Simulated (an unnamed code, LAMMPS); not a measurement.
# A ladder of settings on free surface of ionic liquid triethylsulfonium formate with water at 440 K (81 atoms), part 2 of 3

One fixed geometry of free surface of ionic liquid triethylsulfonium formate with water at 440 K (81 atoms) is solved on a ladder of settings. A setting counts as converged where the r.m.s. difference of forces stays under 1 % of the r.m.s. force.

unnamed code; Kohn-Sham DFT, PBE+D3(BJ), PAW (set soft_2), plane waves.

The cell: 21 C, 3 S, 50 H and 7 O. The network of contacts between molecules at the start is that of the classical potential that made the cell. Only the Γ point is sampled in the main run, in a cell whose shortest periodic width is 9 Å.

So far. Step 3 (Plane-wave single point): The r.m.s. force component of 1.0 eV/Å sets the scale for the differences below.

### 4. K-mesh 2×2×1

Large cells are often run on few k-points; this run checks whether the reference had enough.

The input, input.yaml:

```yaml
crystal:
  lattice:
    - [8.82358, 0.0, 0.0]
    - [0.0, 8.82358, 0.0]
    - [0.0, 0.0, 21.67701]
  atoms:
    [... the 81 atom lines of step 3 ...]
kpoints:
  mp_grid: { grid: [2, 2, 1] }
hamiltonian:
  xc: pbe
  dispersion: d3bj
scf:
  occupations: { method: fermi_dirac, width: 0.025 }
output:
  forces: true
  populations: true
  dos:
    method: { smearing: { sigma: 0.1 } }
    de: 0.1
    projected: { site_lists: { C: [C], H: [H], O: [O], S: [S] } }
  eigenvalues: true
```

Started as:

```bash
> dft run input.yaml --threads 8 --pin off --max-ram 15872MiB --backend cpu --events-out ev --progress --plain --runs-dir out
```

Numbers of over 12 decimals in the logs are rounded to 6 here.

Log:

```text
[...]
Crystal: 81 atoms, lattice volume = 1687.676 Å³
Basis set: ecut = 420 eV, 32905 PW (Γ), exchange–correlation on 120×120×300 points (8 copies of the dense FFT grid, shifted against one another)
Bands: 178, of which v1, the nominal top of the filled ones, is band 97 counted from 1 (96 counted from 0)
Symmetry: 1 space group operations
[...]
k-points: 4
[...]
SCF iter   1: F=—  HF=-12745.927900 eV  |F-HF|=—  |Δ(HF+E_count)|=         —  Δρ=7.86e-3  dr2=2.64e0  ethr=1.77e-3  ⟨swp⟩=6.0  Hψ=3445  notcnv=0  defer=168
[...]
SCF iter  10: F=—  HF=-12744.798301 eV  |F-HF|=—  |Δ(HF+E_count)|=   4.24e-7  Δρ=3.19e-6  dr2=1.14e-7  ethr=5.48e-10  ⟨swp⟩=2.0  Hψ=793  notcnv=0  defer=299
SCF iter  11: F=-12744.798301 eV  HF=-12744.798301 eV  |F-HF|=1.31e-8  |Δ(HF+E_count)|=   5.52e-8  Δρ=1.58e-6  dr2=3.58e-8  ethr=5.15e-11  ⟨swp⟩=21.5  Hψ=5657  notcnv=0
SCF 1 converged in 11 iterations: F = -12744.798301 eV  dr2 = 3.58e-8
[...]
SCF converged after 11 iterations
Free energy (F): -12744.798301 eV
[...]
Internal energy: -12744.798301 eV  (E = F + TS)
E sigma→0 (E₀):  -12744.798301 eV
Fermi energy:    -0.770404 eV
[...]
Σ components = -12744.798301   (vs F -12744.798301, Δ=0.00e0)
--- Forces (eV/Å), atoms counted from 1 ---
  atom   1  C      1.79282345     0.39153185    -1.68961142
  atom   2  C      0.42031300     0.47401513     0.38047774
  atom   3  S     -1.24177119    -1.28013782    -2.65371426
  atom   4  C     -1.72485259    -1.58368439     0.91502248
[...]
atom  81  H      1.02334869     0.25487832     0.34055118
  max |Σ_I F_I| component: 3.67e-5 eV/Å
--- Band table (eV) ---
[...]
--- Löwdin populations: 81 sites ---
  site symbol       q [e]
     0      C      4.4478
     1      C      4.3534
     2      S      5.2995
[...]
80      H      0.6226
  spilling = 0.015229 (of n_electrons = 194.000000)
```

It took 19 s on 8 threads of Arm Neoverse V2, shared host; peak memory 5.5 GiB; 2.5 min of CPU time.

Forces differ from the reference by 24 meV/Å r.m.s., 2.3 % of their size, over a tolerance of 1 %; the energy by -2.0 meV/atom and the gap by -0.049 eV. This is the tighter run, so the reference isn't converged in this setting (nor is this run shown to be).

### 5. Functional HSE06+D3(BJ)

HSE06 mixes in a quarter of exact exchange at short range, which counters self-interaction, at a higher cost. Besides, the parameters of the dispersion term change with the functional.

This step: Kohn-Sham DFT, HSE06+D3(BJ), PAW (set soft_2), plane waves (unnamed code).

input.yaml, the sections that differ from step 4:

```yaml
kpoints:
  mp_grid: { grid: [1, 1, 1] }
hamiltonian:
  xc: hse06
  dispersion: d3bj
output:
  forces: true
  populations: true
  dos:
    method: { smearing: { sigma: 0.15 } }
    de: 0.1
    projected: { site_lists: { C: [C], H: [H], O: [O], S: [S] } }
  eigenvalues: true
# crystal, scf: as in step 4
```

Log:

```text
exact exchange: scf.exx.singularity resolves to wigner_seitz, which cuts the screened interaction at the faces of the exchange supercell's Wigner-Seitz cell, so that each pair interacts once, at the shortest of its separations (the periodic images that this leaves out come, [...]
[...]
Crystal: 81 atoms, lattice volume = 1687.676 Å³
Basis set: ecut = 420 eV, 32905 PW (Γ), exchange–correlation on 120×120×300 points (8 copies of the dense FFT grid, shifted against one another)
Bands: 178, of which v1, the nominal top of the filled ones, is band 97 counted from 1 (96 counted from 0)
Symmetry: 1 space group operations
[...]
k-points: 1
[...]
SCF iter   1: F=—  HF=-12745.111566 eV  |F-HF|=—  |Δ(HF+E_count)|=         —  Δρ=7.81e-3  dr2=2.62e0  ethr=1.77e-3  ⟨swp⟩=12.0  Hψ=1146  notcnv=0
[...]
SCF iter   6: F=—  HF=-12743.990350 eV  |F-HF|=—  |Δ(HF+E_count)|=   1.03e-4  Δρ=2.03e-4  dr2=5.09e-4  ethr=2.07e-6  ⟨swp⟩=6.0  Hψ=386  notcnv=0  defer=2
SCF iter   7: F=-12743.990547 eV  HF=-12743.990570 eV  |F-HF|=2.28e-5  |Δ(HF+E_count)|=   2.20e-4  Δρ=9.47e-5  dr2=1.30e-4  ethr=2.63e-7  ⟨swp⟩=7.0  Hψ=395  notcnv=0  defer=1
SCF 1 stopped early in 7 iterations: F = -12743.990547 eV  dr2 = 1.30e-4
[...]
Exchange kernel: α = 0.2500, screened, ω = 0.2079 Å⁻¹, Wigner–Seitz truncation, v(0) = 898.4867 eV·Å³, q-mesh 1×1×1, nearest image of the exchange supercell L = 8.82 Å, pair-density grid 45×45×108, without the augmentation charges, whose exchange is taken in its separable form (sized by the pseudopotential files, 60×60×150 at the most)
Frozen-core exchange: fock
SCF iter   1: F=—  HF=-12745.861312 eV  |F-HF|=—  |Δ(HF+E_count)|=         —  Δρ=4.33e-3  dr2=2.74e-1  ethr=6.72e-7  ⟨swp⟩=17.0  Hψ=1213  notcnv=0
[...]
SCF iter   7: F=—  HF=-12745.824960 eV  |F-HF|=—  |Δ(HF+E_count)|=   4.00e-4  Δρ=4.83e-5  dr2=3.02e-5  ethr=4.19e-7  ⟨swp⟩=4.0  Hψ=323  notcnv=0
SCF iter   8: F=-12745.824954 eV  HF=-12745.824956 eV  |F-HF|=2.12e-6  |Δ(HF+E_count)|=   4.12e-6  Δρ=2.24e-5  dr2=1.22e-5  ethr=1.16e-8  ⟨swp⟩=7.0  Hψ=478  notcnv=0
SCF 2 stopped early in 8 iterations: F = -12745.824954 eV  dr2 = 1.22e-5
  Residual-converged pass: ⟨swp⟩=4.0  Hψ=393  notcnv=0  max |occ|·‖R‖ = 6.1e-6 eV (tolerance 6.7e-6 eV)  dr2=1.23e-5  dr2_onsite=2.61e-7  max |Δocc| = 0.0e0
[...]
hybrid outer 1: dexx = +6.303e-2 eV, tail = 5.87e-5 eV
[...]
Frozen-core exchange: fock
SCF iter   1: F=—  HF=-12745.824690 eV  |F-HF|=—  |Δ(HF+E_count)|=         —  Δρ=4.04e-5  dr2=2.67e-5  ethr=1.51e-7  ⟨swp⟩=10.0  Hψ=610  notcnv=0
[...]
SCF iter   5: F=-12745.824684 eV  HF=-12745.824684 eV  |F-HF|=1.13e-9  |Δ(HF+E_count)|=   1.53e-8  Δρ=6.04e-7  dr2=4.98e-9  ethr=3.03e-11  ⟨swp⟩=5.0  Hψ=339  notcnv=0  defer=1
SCF 3 converged in 5 iterations: F = -12745.824684 eV  dr2 = 4.98e-9
[...]
hybrid outer 2: dexx = +1.218e-6 eV, tail = 1.53e-8 eV, Δε = 1.97e-3 eV (about 3.83e-5 eV left of the loop's levels), ΔF = 1.20e-2 eV/Å (tail 1.10e-3)
[...]
Frozen-core exchange: fock
SCF iter   1: F=—  HF=-12745.824684 eV  |F-HF|=—  |Δ(HF+E_count)|=         —  Δρ=1.08e-6  dr2=8.28e-9  ethr=3.95e-11  ⟨swp⟩=13.0  Hψ=672  notcnv=0
[...]
SCF iter   2: F=-12745.824684 eV  HF=-12745.824684 eV  |F-HF|=1.06e-10  |Δ(HF+E_count)|=   2.11e-9  Δρ=2.94e-7  dr2=5.77e-10  ethr=4.16e-12  ⟨swp⟩=4.0  Hψ=310  notcnv=0
SCF 4 converged in 2 iterations: F = -12745.824684 eV  dr2 = 5.77e-10
[...]
hybrid SCF converged: 3 outer / 15 inner (+7 warm-up), last move |dexx| = 1.07e-9 eV, tail = 1.23e-9 eV
Stability not checked: this state was not tested for a lower state beside it, because the functional holds exact exchange (a hybrid, or Hartree-Fock), whose exchange loop this test does not read (fock_operator; see scf.lower_state_search)
Free energy (F): -12745.824684 eV
Frozen-core exchange: fock
[...]
Internal energy: -12745.824684 eV  (E = F + TS)
E sigma→0 (E₀):  -12745.824684 eV
Fermi energy:    -1.003553 eV
[...]
Σ components = -12745.824684   (vs F -12745.824684, Δ=0.00e0)
--- Forces (eV/Å), atoms counted from 1 ---
  atom   1  C      1.92345854     0.39174603    -1.79769169
  atom   2  C      0.42562801     0.38452224     0.49321114
  atom   3  S     -1.33225148    -1.40320790    -3.21607035
  atom   4  C     -1.74594053    -1.63797447     0.98171597
[...]
atom  81  H      1.58275337     0.19189559     0.45708989
  max |Σ_I F_I| component: 1.43e-4 eV/Å
--- Band table (eV) ---
[...]
--- Löwdin populations: 81 sites ---
  site symbol       q [e]
     0      C      4.4402
     1      C      4.3478
     2      S      5.3015
[...]
80      H      0.6127
  spilling = 0.015661 (of n_electrons = 194.000000)
```

It took 50 s on 8 threads; peak memory 2.7 GiB; 6.2 min of CPU time.

Forces differ from the reference by 233 meV/Å r.m.s., 23 % of their size; the gap by +1.7 eV.

Read from the output:

```yaml
free_energy: -12745.8247 eV
free_energy_per_atom: -157.3559 eV/atom
scf_cycles: 22
r_m_s_force_component: 1.092 eV/Å
longest_force: 4.582 eV/Å
fermi_energy: -1.004 eV
spacing_of_highest_filled_and_lowest_empty_level: 3.097 eV
spilling_of_the_projection: 0.01566
```

Length of the force by element and coordination:

| element | coordination | atoms | mean length of the force (eV/Å) | spread | least | most |
| --- | --- | --- | --- | --- | --- | --- |
| C | all | 21 | 2.34 | 0.888 | 0.756 | 4.28 |
| C | 3 | 3 | 2.57 | 0.443 | 2.03 | 3.12 |
| C | 4 | 18 | 2.30 | 0.936 | 0.756 | 4.28 |
| H | all | 50 | 1.16 | 0.558 | 0.397 | 3.52 |
| O | all | 7 | 2.15 | 1.21 | 0.644 | 4.58 |
| O | 1 | 6 | 2.40 | 1.13 | 1.00 | 4.58 |
| O | 2 | 1 | 0.644 | 0 | 0.644 | 0.644 |
| S | all | 3 | 3.28 | 0.531 | 2.54 | 3.75 |

Löwdin charges by element and coordination (they lack the spilled electrons, 0.038 e an atom on average):

```csv
element,coordination,atoms,mean charge (e),spread,least,most
C,all,21,-0.265,0.312,-0.485,0.511
C,3,3,0.483,0.0203,0.463,0.511
C,4,18,-0.389,0.0679,-0.485,-0.286
H,all,50,0.214,0.0599,0.0074,0.387
O,all,7,-0.618,0.0988,-0.837,-0.520
O,1,6,-0.581,0.0451,-0.644,-0.520
O,2,1,-0.837,0,-0.837,-0.837
S,all,3,0.743,0.0475,0.699,0.809
```

States in the cell by windows of 1 eV, zero at the Fermi level; the larger projections on atomic orbitals stand beside the total:

```
from (eV)  to (eV)  total   C p  H s   O p  S p
      -10       -9   13.4   8.6  3.2   0.1  1.0
       -9       -8   15.1   8.7  3.6   1.4  0.7
       -8       -7   25.4  13.6  6.4   3.0  1.2
       -7       -6   29.3  12.7  7.0   5.1  3.2
       -6       -5   12.6   5.9  2.1   2.8  1.4
       -5       -4    1.1   0.0  0.0   0.9  0.0
       -4       -3    1.0   0.0  0.0   0.9  0.0
       -3       -2   12.3   0.1  0.4  11.6  0.0
       -2       -1    7.6   0.1  0.9   6.5  0.0
       -1        1    0.0   0.0  0.0   0.0  0.0
        1        2    7.6   2.2  0.5   0.0  2.7
        2        3    8.4   1.5  1.4   0.0  1.6
        3        4   12.7   1.8  3.1   0.1  0.4
        4        5   26.5   3.7  5.2   0.6  0.5
```

Between -25 and -10 eV lie 76 more states.

The levels nearest the highest filled one (over half full), pooled over k-points and spins:

```csv
level less the highest filled one (eV),occupation
-0.591,2
-0.563,2
-0.468,2
-0.403,2
-0.208,2
0,2
3.10,0
3.18,0
3.31,0
3.43,0
3.68,0
3.83,0
```

### 6. Cutoff 300 eV

The basis is cut, and this run measures the price in accuracy. It goes from 420 to 300 eV.

This step: Kohn-Sham DFT, PBE+D3(BJ), PAW (set soft_2), plane waves (unnamed code).

input.yaml, the sections that differ from step 5:

```yaml
hamiltonian:
  xc: pbe
  dispersion: d3bj
output:
  forces: true
  populations: true
  dos:
    method: { smearing: { sigma: 0.1 } }
    de: 0.1
    projected: { site_lists: { C: [C], H: [H], O: [O], S: [S] } }
  eigenvalues: true
basis:
  ecutwfc: "300 eV"
# crystal, kpoints, scf: as in step 5
```

Log:

```text
Warning: basis.ecutwfc = 300 eV is below the records' recommended 420 eV, and the density's cutoff is lower with it unless basis.ecutrho_ratio is high enough to keep the records' density cutoff: compare with a run at a higher cutoff
[...]
Crystal: 81 atoms, lattice volume = 1687.676 Å³
Basis set: ecut = 300 eV, 19965 PW (Γ), exchange–correlation on 100×100×250 points (8 copies of the dense FFT grid, shifted against one another)
Bands: 178, of which v1, the nominal top of the filled ones, is band 97 counted from 1 (96 counted from 0)
Symmetry: 1 space group operations
[...]
k-points: 1
[...]
SCF iter   1: F=—  HF=-12737.954292 eV  |F-HF|=—  |Δ(HF+E_count)|=         —  Δρ=8.57e-3  dr2=2.39e0  ethr=1.77e-3  ⟨swp⟩=6.0  Hψ=861  notcnv=0  defer=34
[...]
SCF iter  10: F=-12736.990032 eV  HF=-12736.990032 eV  |F-HF|=5.65e-8  |Δ(HF+E_count)|=   3.31e-7  Δρ=2.20e-6  dr2=4.72e-8  ethr=5.15e-11  ⟨swp⟩=19.0  Hψ=1373  notcnv=0
SCF 1 converged in 10 iterations: F = -12736.990032 eV  dr2 = 4.72e-8
[...]
SCF converged after 10 iterations
Free energy (F): -12736.990032 eV
[...]
Internal energy: -12736.990032 eV  (E = F + TS)
E sigma→0 (E₀):  -12736.990032 eV
Fermi energy:    -0.769729 eV
[...]
--- Forces (eV/Å), atoms counted from 1 ---
  atom   1  C      1.86899982     0.24708257    -1.72532711
  atom   2  C      0.30374463     0.56665272     0.42077340
  atom   3  S     -1.27015030    -1.27535834    -2.64572136
  atom   4  C     -1.71517839    -1.64090635     1.05506392
  atom   5  C      0.17629224     3.59552965    -2.24933775
  atom   6  C      2.28090746     1.77613901     2.50441974
  atom   7  C     -0.34616507     1.05388201    -1.06861022
  atom   8  H     -1.20226583    -1.07692684     0.36253104
  atom   9  H      0.18141985     0.18218341     0.84918430
  atom  10  H     -0.39138525     0.10936871     0.08429726
  atom  11  H     -0.23900082     0.05709111     0.13550390
  atom  12  H      1.27340577     0.54330640    -0.09818271
  atom  13  H      0.65295647     0.00645784     0.64521366
  atom  14  H     -0.08138938     0.32504430     0.48593340
[...]
atom  80  H     -0.80983786    -0.03606963     0.06521861
  atom  81  H      1.02008855     0.26065776     0.34199074
  max |Σ_I F_I| component: 6.83e-5 eV/Å
--- Band table (eV) ---
[...]
--- Löwdin populations: 81 sites ---
  site symbol       q [e]
     0      C      4.4485
     1      C      4.3545
     2      S      5.2991
[...]
80      H      0.6177
  spilling = 0.015110 (of n_electrons = 194.000000)
```

Elapsed: 3.6 s, on 8 threads; peak memory 0.93 GiB; 25 s of CPU time.

The program notes that the cutoff lies under the one recommended for these potentials.

Forces differ from the reference by 74 meV/Å r.m.s., 7.2 % of their size, far over a tolerance of 1 %; the energy by +94 meV/atom. The setting is coarser than the default on purpose.

### 7. JTH PAW set (1380 eV)

The potentials are swapped, which tests an error that a higher cutoff doesn't remove. Both sets freeze the same number of core electrons. Besides, the cutoff goes from 420 to 1380 eV.

This step: Kohn-Sham DFT, PBE+D3(BJ), PAW (jth set), plane waves (unnamed code).

input.yaml, the sections that differ from step 6:

```yaml
hamiltonian:
  xc: pbe
  dispersion: d3bj
  pseudopotentials: { kind: paw, source: jth }
output:
  forces: true
  populations: true
  dos:
    method: { smearing: { sigma: 0.15 } }
    de: 0.1
    projected: { site_lists: { C: [C], H: [H], O: [O], S: [S] } }
  eigenvalues: true
# crystal, kpoints, scf: as in step 6
# basis: removed
```

Log:

```text
Warning: <dir> the checks of this C dataset prove no rule for summing its radial tables, as where they were carried onto another mesh than they were made on, and Gregory's rule is taken, under which a leading mesh point left out moves its sums only by what lay on the interval it spanned. [...]
Warning: <dir> the checks of this S dataset prove no rule for summing its radial tables, as where they were carried onto another mesh than they were made on, and Gregory's rule is taken, under which a leading mesh point left out moves its sums only by what lay on the interval it spanned. [...]
Warning: <dir> the checks of this H dataset prove no rule for summing its radial tables, as where they were carried onto another mesh than they were made on, and Gregory's rule is taken, under which a leading mesh point left out moves its sums only by what lay on the interval it spanned. [...]
Warning: <dir> the checks of this O dataset prove no rule for summing its radial tables, as where they were carried onto another mesh than they were made on, and Gregory's rule is taken, under which a leading mesh point left out moves its sums only by what lay on the interval it spanned. [...]
[...]
Crystal: 81 atoms, lattice volume = 1687.676 Å³
Basis set: ecut = 1380 eV, 196507 PW (Γ), exchange–correlation on 320×320×750 points (8 copies of the dense FFT grid, shifted against one another)
Bands: 178, of which v1, the nominal top of the filled ones, is band 97 counted from 1 (96 counted from 0)
Symmetry: 1 space group operations
[...]
k-points: 1
[...]
SCF iter   1: F=—  HF=-12793.346353 eV  |F-HF|=—  |Δ(HF+E_count)|=         —  Δρ=8.68e-2  dr2=1.47e2  ethr=3.10e-3  ⟨swp⟩=10.0  Hψ=1543  notcnv=0  defer=29
[...]
SCF iter  11: F=—  HF=-12744.426988 eV  |F-HF|=—  |Δ(HF+E_count)|=   2.36e-6  Δρ=7.99e-6  dr2=7.58e-7  ethr=3.19e-9  ⟨swp⟩=2.0  Hψ=201  notcnv=0  defer=74
SCF iter  12: F=-12744.426988 eV  HF=-12744.426988 eV  |F-HF|=6.40e-9  |Δ(HF+E_count)|=   2.15e-7  Δρ=2.84e-6  dr2=9.56e-8  ethr=5.15e-11  ⟨swp⟩=26.0  Hψ=2331  notcnv=0
SCF 1 converged in 12 iterations: F = -12744.426988 eV  dr2 = 9.56e-8
[...]
SCF converged after 12 iterations
Free energy (F): -12744.426988 eV
[...]
Internal energy: -12744.426988 eV  (E = F + TS)
E sigma→0 (E₀):  -12744.426988 eV
Fermi energy:    -0.781471 eV
[...]
Σ components = -12744.426988   (vs F -12744.426988, Δ=0.00e0)
--- Forces (eV/Å), atoms counted from 1 ---
  atom   1  C      1.85396888     0.34757650    -1.74048652
  atom   2  C      0.37335354     0.50752499     0.37579497
  atom   3  S     -1.25987256    -1.28439372    -2.68884145
  atom   4  C     -1.71400685    -1.59079573     0.94232057
[...]
atom  81  H      0.95806150     0.25704828     0.35011097
  max |Σ_I F_I| component: 6.34e-5 eV/Å
--- Band table (eV) ---
[...]
--- Löwdin populations: 81 sites ---
  site symbol       q [e]
     0      C      4.4388
     1      C      4.3260
     2      S      5.3467
[...]
80      H      0.6219
  spilling = 0.015733 (of n_electrons = 194.000000)
```

Elapsed: 47 s, on 8 threads; peak memory 12 GiB; 6 min of CPU time.

Notices of the run: radial quadrature taken.

Keys that differ from the reference: hamiltonian.pseudopotentials.kind = "paw" and hamiltonian.pseudopotentials.source = "jth".

Forces differ from the reference by 13 meV/Å r.m.s., 1.3 % of their size.

### 8. Cost against change

Each row is set against the plane-wave reference (Kohn-Sham DFT, PBE+D3(BJ), PAW (set soft_2), plane waves; r.m.s. force component 1.03 eV/Å). Energies are set beside the reference only for runs with its functional, potentials and electron count. Times are for 8 threads of Arm Neoverse V2, shared host. The reference's time includes Bader charges and grids, which some other runs skip.

```
                    run  Δ force, r.m.s. (meV/Å)  share of r.m.s. force (%)  Δ energy (meV/atom)  Δ gap (eV)  cycles     time  host memory (GiB)
              reference                        -                          -                    -           -      11  2.3 min                1.5
           k-mesh 2×2×1                     23.9                       2.31                -1.99     -0.0488      11     19 s                5.5
functional HSE06+D3(BJ)                      233                       22.5                    -        1.68      22     50 s                2.7
          cutoff 300 eV                     74.3                       7.19                 94.4      0.0049      10    3.6 s               0.93
  JTH PAW set (1380 eV)                     13.4                       1.30                    -      0.0021      12     47 s                 12
```

(Continued in part 3 of 3.)

[Logs are printed without paths, hosts, clocks, repeated set-up lines and the standing remarks that a program may print on its own settings, such as how far it seeks lower states.]

[Hosts, paths, dates, database ids (printed as entryN), source tags and the programs' standing remarks are cut or masked in the printed files.]
